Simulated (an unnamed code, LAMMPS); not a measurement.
## Finding the fault: glassy 73SiO2-23BaO-4TiO2 (mol %) (72 atoms)

Program: the unnamed code. The cell: 19 Si, 6 Ba, 1 Ti and 46 O.

input.yaml reads:

```yaml
crystal:
  lattice:
    - [10.19545, 0.0, 0.0]
    - [0.0, 10.19545, 0.0]
    - [0.0, 0.0, 10.19545]
  atoms:
    - { symbol: Si, position: [0.43851, 0.42906, 0.99125] }
    - { symbol: Si, position: [0.99815, 0.72121, 0.46472] }
    - { symbol: Si, position: [0.07016, 0.24369, 0.15557] }
    - { symbol: Si, position: [0.07931, 0.78138, 0.95596] }
    - { symbol: Si, position: [0.25374, 0.98865, 0.08087] }
    - { symbol: Si, position: [0.51261, 0.40362, 0.53105] }
    - { symbol: Si, position: [0.04975, 0.25431, 0.44189] }
    - { symbol: Si, position: [0.60048, 0.44349, 0.26081] }
    - { symbol: Si, position: [0.1948, 0.96196, 0.42132] }
    - { symbol: Si, position: [0.76666, 0.22812, 0.1546] }
    - { symbol: Si, position: [0.81682, 0.92066, 0.92026] }
    - { symbol: Si, position: [0.60203, 0.13581, 0.67469] }
    - { symbol: Si, position: [0.55432, 0.86272, 0.06724] }
    - { symbol: Si, position: [0.36546, 0.16252, 0.86123] }
    - { symbol: Si, position: [0.23294, 0.37362, 0.67206] }
    - { symbol: Si, position: [0.58768, 0.71551, 0.34763] }
    - { symbol: Si, position: [0.14402, 0.48338, 0.95546] }
    - { symbol: Si, position: [0.59122, 0.64185, 0.84564] }
    [... 48 atom lines left out ...]
    - { symbol: O, position: [0.4203, 0.95089, 0.07276] }
    - { symbol: O, position: [0.66475, 0.12508, 0.18297] }
    - { symbol: O, position: [0.58278, 0.73338, 0.71436] }
    - { symbol: O, position: [0.95291, 0.29274, 0.81398] }
    - { symbol: O, position: [0.71732, 0.20658, 0.74946] }
    - { symbol: O, position: [0.68116, 0.91853, 0.99614] }
kpoints:
  mp_grid: { grid: [1, 1, 1] }
hamiltonian:
  xc: pbe
scf:
  occupations: { method: fixed }
  max_iter: 60
output:
  forces: true
ENCUT: 60
```

Run with:

```sh
dft run input.yaml --threads 4 --pin off --max-ram 8192MiB --backend cpu --events-out ev --progress --plain --runs-dir out
```

Log:

```text
Error: YAML parse error: error: line 88 column 1: unknown field `ENCUT`, expected one of crystal, accuracy, basis, kpoints, hamiltonian, magnetization, projection, total_charge, correlation, batch, efield, external_charges, scf, relax, neb, saddle, [...]
  --> <input>:88:1
   |
86 | output:
87 |   forces: true
88 | ENCUT: 60
   | ^ unknown field `ENCUT`, expected one of crystal, accuracy, basis, kpoints, hamiltonian, magnetization, projection, total_charge, correlation, batch, efield, external_charges, scf, relax, neb, saddle, md, ramp, phonons, dielectric, real_time, elastic, magnetic_configurations, gw, evaluate, workflow, output, checkpoint, execution
```

Wall time 0.02 s (4 threads of Intel Xeon 6975P-C (Granite Rapids), shared host); peak memory 0.028 GiB.

**Question.** What is wrong with this input, and how is it mended?

A keyword of another program: ENCUT = 60.

The fix is to take the foreign keyword out.

The program refused it before any cycle.

[Logs are printed without paths, hosts, clocks, repeated set-up lines and the standing remarks that a program may print on its own settings, such as how far it seeks lower states.]

[Hosts, paths, dates, database ids (printed as entryN), source tags and the programs' standing remarks are cut or masked in the printed files.]
